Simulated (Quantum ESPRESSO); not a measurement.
# Carriers in AlGa3Sb4 (ordered alloy, x = 0.75, cubic ordering, run in its primitive cell, cell built by hand), part 2 of 7

Wanted: the gap, valleys, effective masses and constant-relaxation-time transport of AlGa3Sb4 (ordered alloy, x = 0.75, cubic ordering, run in its primitive cell, cell built by hand).

Quantum ESPRESSO 7.5; DFT PBEsol, scalar-relativistic, plane waves, GBRV ultrasoft pseudopotentials.

So far, gap on the ground-state mesh (eV): step 2 (a first look on a coarse mesh) 0.345.

The structure was built from a prototype and need not be the compound's stable phase.

## 3. Relaxation

Gaps and masses hang on the geometry, which is therefore relaxed at this level first.

Input file relax.in:

```
 &control
    calculation='vc-relax',
    prefix='x',
    outdir='./tmp',
    pseudo_dir='./pseudo',
    tprnfor=.true.,
    tstress=.true.,
    forc_conv_thr=2.0d-05,
    etot_conv_thr=1.0d-07,
    nstep=40,
 /
 &system
    ibrav=0,
    nat=8,
    ntyp=3,
    ecutwfc=45.0,
    ecutrho=270.0,
    occupations='fixed',
    nbnd=62,
 /
 &electrons
    conv_thr=1.0d-11,
    mixing_beta=0.7,
    electron_maxstep=100,
 /
 &ions
 /
 &cell
    press_conv_thr=0.1,
 /
ATOMIC_SPECIES
 Ga     69.7230  Ga.upf
 Al     26.9815  Al.upf
 Sb    121.7600  Sb.upf
CELL_PARAMETERS angstrom
     6.106000000    0.000000000    0.000000000
     0.000000000    6.106000000    0.000000000
     0.000000000    0.000000000    6.106000000
ATOMIC_POSITIONS crystal
 Ga     0.000000000   0.000000000   0.500000000
 Ga     0.000000000   0.500000000   0.000000000
 Ga     0.500000000   0.000000000   0.000000000
 Al     0.500000000   0.500000000   0.500000000
 Sb     0.250000000   0.250000000   0.750000000
 Sb     0.250000000   0.750000000   0.250000000
 Sb     0.750000000   0.250000000   0.250000000
 Sb     0.750000000   0.750000000   0.750000000
K_POINTS automatic
 6 6 6 0 0 0
```

On the command line:

```bash
$ OMP_NUM_THREADS=1 mpirun -n 4 pw.x -nk 4 -in relax.in > relax.out
```

The log of the run:

```text
[banner, memory and clock lines left out]
Program PWSCF v.7.5

     Message from routine setup:
     using ibrav=0 with symmetry is DISCOURAGED, use correct ibrav instead

     G-vector sticks info

     bravais-lattice index     =            0
     lattice parameter (alat)  =      11.5387  a.u.
     unit-cell volume          =    1536.2681 (a.u.)^3
     number of atoms/cell      =            8
     number of atomic types    =            3
     number of electrons       =       120.00
     number of Kohn-Sham states=           62
     kinetic-energy cutoff     =      45.0000  Ry
     charge density cutoff     =     270.0000  Ry
     scf convergence threshold =      1.0E-11
     mixing beta               =       0.7000
     number of iterations used =            8  plain     mixing
     energy convergence thresh.=      1.0E-07
     force convergence thresh. =      2.0E-05
     press convergence thresh. =      1.0E-01
     Exchange-correlation= SLA  PW   PSX  PSC
                           (   1   4  10   8   0   0   0)
     nstep                     =           40

     celldm(1)=  11.538668  celldm(2)=   0.000000  celldm(3)=   0.000000
     celldm(4)=   0.000000  celldm(5)=   0.000000  celldm(6)=   0.000000

     crystal axes: (cart. coord. in units of alat)
               a(1) = (   1.000000   0.000000   0.000000 )
               a(2) = (   0.000000   1.000000   0.000000 )
               a(3) = (   0.000000   0.000000   1.000000 )

     reciprocal axes: (cart. coord. in units 2 pi/alat)
               b(1) = (  1.000000  0.000000  0.000000 )
               b(2) = (  0.000000  1.000000  0.000000 )
               b(3) = (  0.000000  0.000000  1.000000 )

     PseudoPot. # 1 for Ga read from file:
     ./pseudo/Ga.upf
     Pseudo is Ultrasoft + core correction, Zval = 19.0
     Using radial grid of  871 points,  6 beta functions with:
                l(1) =   0
                l(2) =   0
                l(3) =   1
                l(4) =   1
                l(5) =   2
                l(6) =   2
     Q(r) pseudized with  8 coefficients,  rinner =    1.250   1.250   1.250
                                                       1.250   1.250

     PseudoPot. # 2 for Al read from file:
     ./pseudo/Al.upf
     Pseudo is Ultrasoft + core correction, Zval =  3.0
     Using radial grid of  893 points,  3 beta functions with:
                l(1) =   0
                l(2) =   1
                l(3) =   2
     Q(r) pseudized with  8 coefficients,  rinner =    0.900   0.900   0.900
                                                       0.900   0.900

     PseudoPot. # 3 for Sb read from file:
     ./pseudo/Sb.upf
     Pseudo is Ultrasoft + core correction, Zval = 15.0
     Using radial grid of  891 points,  6 beta functions with:
                l(1) =   0
                l(2) =   0
                l(3) =   1
                l(4) =   1
                l(5) =   2
                l(6) =   2
     Q(r) pseudized with  8 coefficients,  rinner =    1.350   1.350   1.350
                                                       1.350   1.350

     atomic species   valence    mass     pseudopotential
     Ga               19.00    69.72300     Ga( 1.00)
     Al                3.00    26.98150     Al( 1.00)
     Sb               15.00   121.76000     Sb( 1.00)

     24 Sym. Ops. (no inversion) found

   Cartesian axes

     site n.     atom                  positions (alat units)
         1        Ga     tau(   1) = (   0.0000000   0.0000000   0.5000000  )
         2        Ga     tau(   2) = (   0.0000000   0.5000000   0.0000000  )
         3        Ga     tau(   3) = (   0.5000000   0.0000000   0.0000000  )
         4        Al     tau(   4) = (   0.5000000   0.5000000   0.5000000  )
         5        Sb     tau(   5) = (   0.2500000   0.2500000   0.7500000  )
         6        Sb     tau(   6) = (   0.2500000   0.7500000   0.2500000  )
         7        Sb     tau(   7) = (   0.7500000   0.2500000   0.2500000  )
         8        Sb     tau(   8) = (   0.7500000   0.7500000   0.7500000  )

     number of k points=    20
                       cart. coord. in units 2pi/alat
        k(    1) = (   0.0000000   0.0000000   0.0000000), wk =   0.0092593
        k(    2) = (   0.0000000   0.0000000   0.1666667), wk =   0.0555556
        k(    3) = (   0.0000000   0.0000000   0.3333333), wk =   0.0555556
        k(    4) = (   0.0000000   0.0000000  -0.5000000), wk =   0.0277778
        k(    5) = (   0.0000000   0.1666667   0.1666667), wk =   0.1111111
        k(    6) = (   0.0000000   0.1666667   0.3333333), wk =   0.2222222
        k(    7) = (   0.0000000   0.1666667  -0.5000000), wk =   0.1111111
        k(    8) = (   0.0000000   0.3333333   0.3333333), wk =   0.1111111
        k(    9) = (   0.0000000   0.3333333  -0.5000000), wk =   0.1111111
        k(   10) = (   0.0000000  -0.5000000  -0.5000000), wk =   0.0277778
        k(   11) = (   0.1666667   0.1666667   0.1666667), wk =   0.0740741
        k(   12) = (   0.1666667   0.1666667   0.3333333), wk =   0.2222222
        k(   13) = (   0.1666667   0.1666667  -0.5000000), wk =   0.1111111
        k(   14) = (   0.1666667   0.3333333   0.3333333), wk =   0.2222222
        k(   15) = (   0.1666667   0.3333333  -0.5000000), wk =   0.2222222
        k(   16) = (   0.1666667  -0.5000000  -0.5000000), wk =   0.0555556
[...]
Dense  grid:   115313 G-vectors     FFT dimensions: (  64,  64,  64)

     Smooth grid:    62669 G-vectors     FFT dimensions: (  50,  50,  50)

     Check: negative core charge=   -0.000004

     Initial potential from superposition of free atoms

     starting charge     112.9976, renormalised to     120.0000
     Starting wfcs are   76 randomized atomic wfcs

     per-process dynamical memory:   138.7 Mb

     Self-consistent Calculation

     iteration #  1     ecut=    45.00 Ry     beta= 0.70
     Davidson diagonalization with overlap
     ethr =  1.00E-02,  avg # of iterations =  5.2

     total energy              =   -1879.71449373 Ry
     estimated scf accuracy    <     141.38936170 Ry

     iteration #  2     ecut=    45.00 Ry     beta= 0.70
     Davidson diagonalization with overlap
     ethr =  1.00E-02,  avg # of iterations =  4.0

     total energy              =   -1987.13459956 Ry
     estimated scf accuracy    <     199.08688660 Ry

     iteration #  3     ecut=    45.00 Ry     beta= 0.70
     Davidson diagonalization with overlap
     ethr =  1.00E-02,  avg # of iterations =  5.3

     total energy              =   -1992.85903111 Ry
     estimated scf accuracy    <      27.53989210 Ry

     iteration #  4     ecut=    45.00 Ry     beta= 0.70
[...]
4        Al     tau(   4) = (   0.5003020   0.5003020   0.5003020  )
         5        Sb     tau(   5) = (   0.2494813   0.2494813   0.7511228  )
         6        Sb     tau(   6) = (   0.2494813   0.7511228   0.2494813  )
         7        Sb     tau(   7) = (   0.7511228   0.2494813   0.2494813  )
         8        Sb     tau(   8) = (   0.7511228   0.7511228   0.7511228  )

     number of k points=    20
                       cart. coord. in units 2pi/alat
[...]
k(   13) = (   0.1665661   0.1665661  -0.4996982), wk =   0.1111111
        k(   14) = (   0.1665661   0.3331321   0.3331321), wk =   0.2222222
        k(   15) = (   0.1665661   0.3331321  -0.4996982), wk =   0.2222222
        k(   16) = (   0.1665661  -0.4996982  -0.4996982), wk =   0.0555556
        k(   17) = (   0.3331321   0.3331321   0.3331321), wk =   0.0740741
        k(   18) = (   0.3331321   0.3331321  -0.4996982), wk =   0.1111111
        k(   19) = (   0.3331321  -0.4996982  -0.4996982), wk =   0.0555556
        k(   20) = (  -0.4996982  -0.4996982  -0.4996982), wk =   0.0092593

     Dense  grid:   115313 G-vectors     FFT dimensions: (  64,  64,  64)

     Smooth grid:    62669 G-vectors     FFT dimensions: (  50,  50,  50)

     Check: negative core charge=   -0.000004

     Initial potential from superposition of free atoms

     starting charge     112.9976, renormalised to     120.0000
     Starting wfcs are   76 randomized atomic wfcs

     per-process dynamical memory:   139.4 Mb

     Self-consistent Calculation

[...]
c_bands:  2 eigenvalues not converged
     c_bands:  1 eigenvalues not converged
     c_bands:  2 eigenvalues not converged
     c_bands:  1 eigenvalues not converged
     c_bands:  1 eigenvalues not converged
[...]
total energy              =   -1990.11746324 Ry
[...]
iteration # 13     ecut=    45.00 Ry     beta= 0.70
     Davidson diagonalization with overlap
     ethr =  5.01E-10,  avg # of iterations =  4.2

     total energy              =   -1990.11746331 Ry
     estimated scf accuracy    <       0.00000026 Ry

     iteration # 14     ecut=    45.00 Ry     beta= 0.70
     Davidson diagonalization with overlap
     ethr =  2.20E-10,  avg # of iterations =  2.5

     total energy              =   -1990.11746334 Ry
     estimated scf accuracy    <       0.00000003 Ry

     iteration # 15     ecut=    45.00 Ry     beta= 0.70
     Davidson diagonalization with overlap
     ethr =  2.55E-11,  avg # of iterations =  3.5

     total energy              =   -1990.11746335 Ry
     estimated scf accuracy    <          1.5E-09 Ry

     iteration # 16     ecut=    45.00 Ry     beta= 0.70
     Davidson diagonalization with overlap
     ethr =  1.22E-12,  avg # of iterations =  4.1

     total energy              =   -1990.11746335 Ry
     estimated scf accuracy    <          3.9E-11 Ry

     iteration # 17     ecut=    45.00 Ry     beta= 0.70
     Davidson diagonalization with overlap
     ethr =  1.00E-13,  avg # of iterations =  2.5

     total energy              =   -1990.11746335 Ry
     estimated scf accuracy    <          4.6E-12 Ry

     iteration # 18     ecut=    45.00 Ry     beta= 0.70
     Davidson diagonalization with overlap
     ethr =  1.00E-13,  avg # of iterations =  2.0

     total energy              =   -1990.11746335 Ry
     estimated scf accuracy    <          2.9E-12 Ry

     iteration # 19     ecut=    45.00 Ry     beta= 0.70
     Davidson diagonalization with overlap
     ethr =  1.00E-13,  avg # of iterations =  1.0

     total energy              =   -1990.11746335 Ry
     estimated scf accuracy    <          4.9E-13 Ry

     iteration # 20     ecut=    45.00 Ry     beta= 0.70
     Davidson diagonalization with overlap
     ethr =  1.00E-13,  avg # of iterations =  1.0

     End of self-consistent calculation

[...]
k = 0.0000 0.0000 0.3331 (  7856 PWs)   bands (ev):

[...]
k = 0.0000 0.0000-0.4997 (  7856 PWs)   bands (ev):

[...]
k = 0.0000 0.1666 0.1666 (  7841 PWs)   bands (ev):

[...]
k = 0.0000 0.1666 0.3331 (  7840 PWs)   bands (ev):

[...]
k = 0.0000 0.1666-0.4997 (  7852 PWs)   bands (ev):

[...]
k = 0.0000 0.3331 0.3331 (  7842 PWs)   bands (ev):

[...]
k = 0.0000 0.3331-0.4997 (  7832 PWs)   bands (ev):

[...]
k = 0.0000-0.4997-0.4997 (  7836 PWs)   bands (ev):

[...]
k = 0.1666 0.1666 0.1666 (  7847 PWs)   bands (ev):

[...]
k = 0.1666 0.1666 0.3331 (  7854 PWs)   bands (ev):

[...]
k = 0.1666 0.1666-0.4997 (  7866 PWs)   bands (ev):

[...]
k = 0.1666 0.3331 0.3331 (  7850 PWs)   bands (ev):

[...]
k = 0.1666 0.3331-0.4997 (  7830 PWs)   bands (ev):

[...]
k = 0.1666-0.4997-0.4997 (  7840 PWs)   bands (ev):

[...]
6.5371   6.5549   6.5549   6.5771   9.5257   9.5260

          k = 0.3331 0.3331 0.3331 (  7826 PWs)   bands (ev):

[...]
6.1387   6.1666   6.8124   6.8124   8.4593   9.3665

          k = 0.3331 0.3331-0.4997 (  7852 PWs)   bands (ev):

[...]
6.2754   6.2907   6.4421   6.4875   8.8312   9.0371

          k = 0.3331-0.4997-0.4997 (  7864 PWs)   bands (ev):

[...]
1.5538   1.5538   1.5585   2.1418   5.9309   5.9513   5.9513   6.0406
     6.5768   6.5890   6.5890   6.6185   8.7297   8.7596

          k =-0.4997-0.4997-0.4997 (  7784 PWs)   bands (ev):

   -86.6087 -86.6087 -86.6087 -86.6086 -86.6086 -86.6086 -86.6078 -86.6076
   -86.6076 -20.8834 -20.8834 -20.8834 -20.8830 -20.8830 -20.8830 -20.8804
   -20.8804 -20.8671 -20.8651 -20.8651 -20.8651 -20.8553 -20.8553 -20.8543
   -20.8543 -20.8543 -20.8528 -20.8528 -20.8528  -7.2081  -7.1942  -7.1942
    -7.1942  -7.1670  -7.1670  -7.1670  -7.1644  -7.1644  -7.1291  -7.1291
    -7.1291  -7.1279  -7.1279  -7.1279  -2.1261  -2.1261  -2.1261  -1.8926
     1.3872   1.3872   1.3872   1.9608   6.5911   6.5911   6.5911   6.5971
     6.5971   6.6402   6.6402   6.6402   8.1116   8.1116

     highest occupied, lowest unoccupied level (ev):     7.7061    8.0300

!    total energy              =   -1990.11746335 Ry
     estimated scf accuracy    <          4.6E-14 Ry

     The total energy is the sum of the following terms:
     one-electron contribution =   -1675.06249719 Ry
     hartree contribution      =     883.99477639 Ry
     xc contribution           =    -322.52593442 Ry
     ewald contribution        =    -876.52380813 Ry

     convergence has been achieved in  20 iterations

     Forces acting on atoms (cartesian axes, Ry/au):

     atom    1 type  1   force =     0.00000000    0.00000000    0.00000000
     atom    2 type  1   force =     0.00000000    0.00000000    0.00000000
     atom    3 type  1   force =     0.00000000    0.00000000    0.00000000
     atom    4 type  2   force =     0.00000000    0.00000000    0.00000000
     atom    5 type  3   force =    -0.00001260   -0.00001260    0.00001260
     atom    6 type  3   force =    -0.00001260    0.00001260   -0.00001260
     atom    7 type  3   force =     0.00001260   -0.00001260   -0.00001260
     atom    8 type  3   force =     0.00001260    0.00001260    0.00001260

     Total force =     0.000044     Total SCF correction =     0.000001

     Computing stress (Cartesian axis) and pressure

          total   stress  (Ry/bohr**3)                   (kbar)     P=       -0.04
  -0.00000028   0.00000000   0.00000000           -0.04        0.00        0.00
   0.00000000  -0.00000028   0.00000000            0.00       -0.04        0.00
   0.00000000   0.00000000  -0.00000028            0.00        0.00       -0.04

     XML data file, charge density, pseudopotentials, collected wavefunctions
```

The job ended after 6 min (4 MPI ranks of Intel Xeon Platinum 8488C (Sapphire Rapids), shared host; peak memory 0.29 GiB).

Step by step:

```tsv
step	energy less that of the first step (eV)	largest force (eV/Å)	volume (Å³)
1	0.0000	0.0811	227.65
2	-0.0005	0.0620	227.77
3	-0.0010	0.0410	227.88
4	-0.0013	0.0098	228.04
5	-0.0013	0.0007	228.07
6	-0.0013	0.0006	228.06
7	-0.0024	0.0006	228.06
```

```tsv
conventional cell, symmetrised	before	after	change
a (Å)	6.106	6.110	+0.1 %
b (Å)	6.106	6.110	+0.1 %
c (Å)	6.106	6.110	+0.1 %
volume (Å³/atom)	28.46	28.51	+0.2 %
```

Final coordinates:

```cif
data_structure
_symmetry_space_group_name_H-M 'P 1'
_symmetry_Int_Tables_number 1
_cell_length_a 6.1097
_cell_length_b 6.1097
_cell_length_c 6.1097
_cell_angle_alpha 90.000
_cell_angle_beta 90.000
_cell_angle_gamma 90.000
_cell_volume 228.06
loop_
_atom_site_label
_atom_site_type_symbol
_atom_site_fract_x
_atom_site_fract_y
_atom_site_fract_z
_atom_site_occupancy
Ga1 Ga 0.00000 0.00000 0.50000 1
Ga2 Ga 0.00000 0.50000 0.00000 1
Ga3 Ga 0.50000 0.00000 0.00000 1
Al4 Al 0.50000 0.50000 0.50000 1
Sb5 Sb 0.24933 0.24933 0.75067 1
Sb6 Sb 0.24933 0.75067 0.24933 1
Sb7 Sb 0.75067 0.24933 0.24933 1
Sb8 Sb 0.75067 0.75067 0.75067 1
```

This step gave:

```yaml
free_energy: -27076.9275 eV
energy_per_atom: -3384.6159 eV
volume_per_atom: 28.51 Å³
pressure: -0.004 GPa
gap_on_the_ground_state_mesh: 0.3239 eV
```

The relaxation ends with a largest force of 5.6e-4 eV/Å.

(Continued in part 3 of 7.)

[Launcher and loader lines and one remark on files are left out of these logs.]

[Logs are printed without paths, hosts, clocks, repeated set-up lines and the standing remarks that a program may print on its own settings, such as how far it seeks lower states.]

[Hosts, paths, dates, database ids (printed as entryN), source tags and the programs' standing remarks are cut or masked in the printed files.]
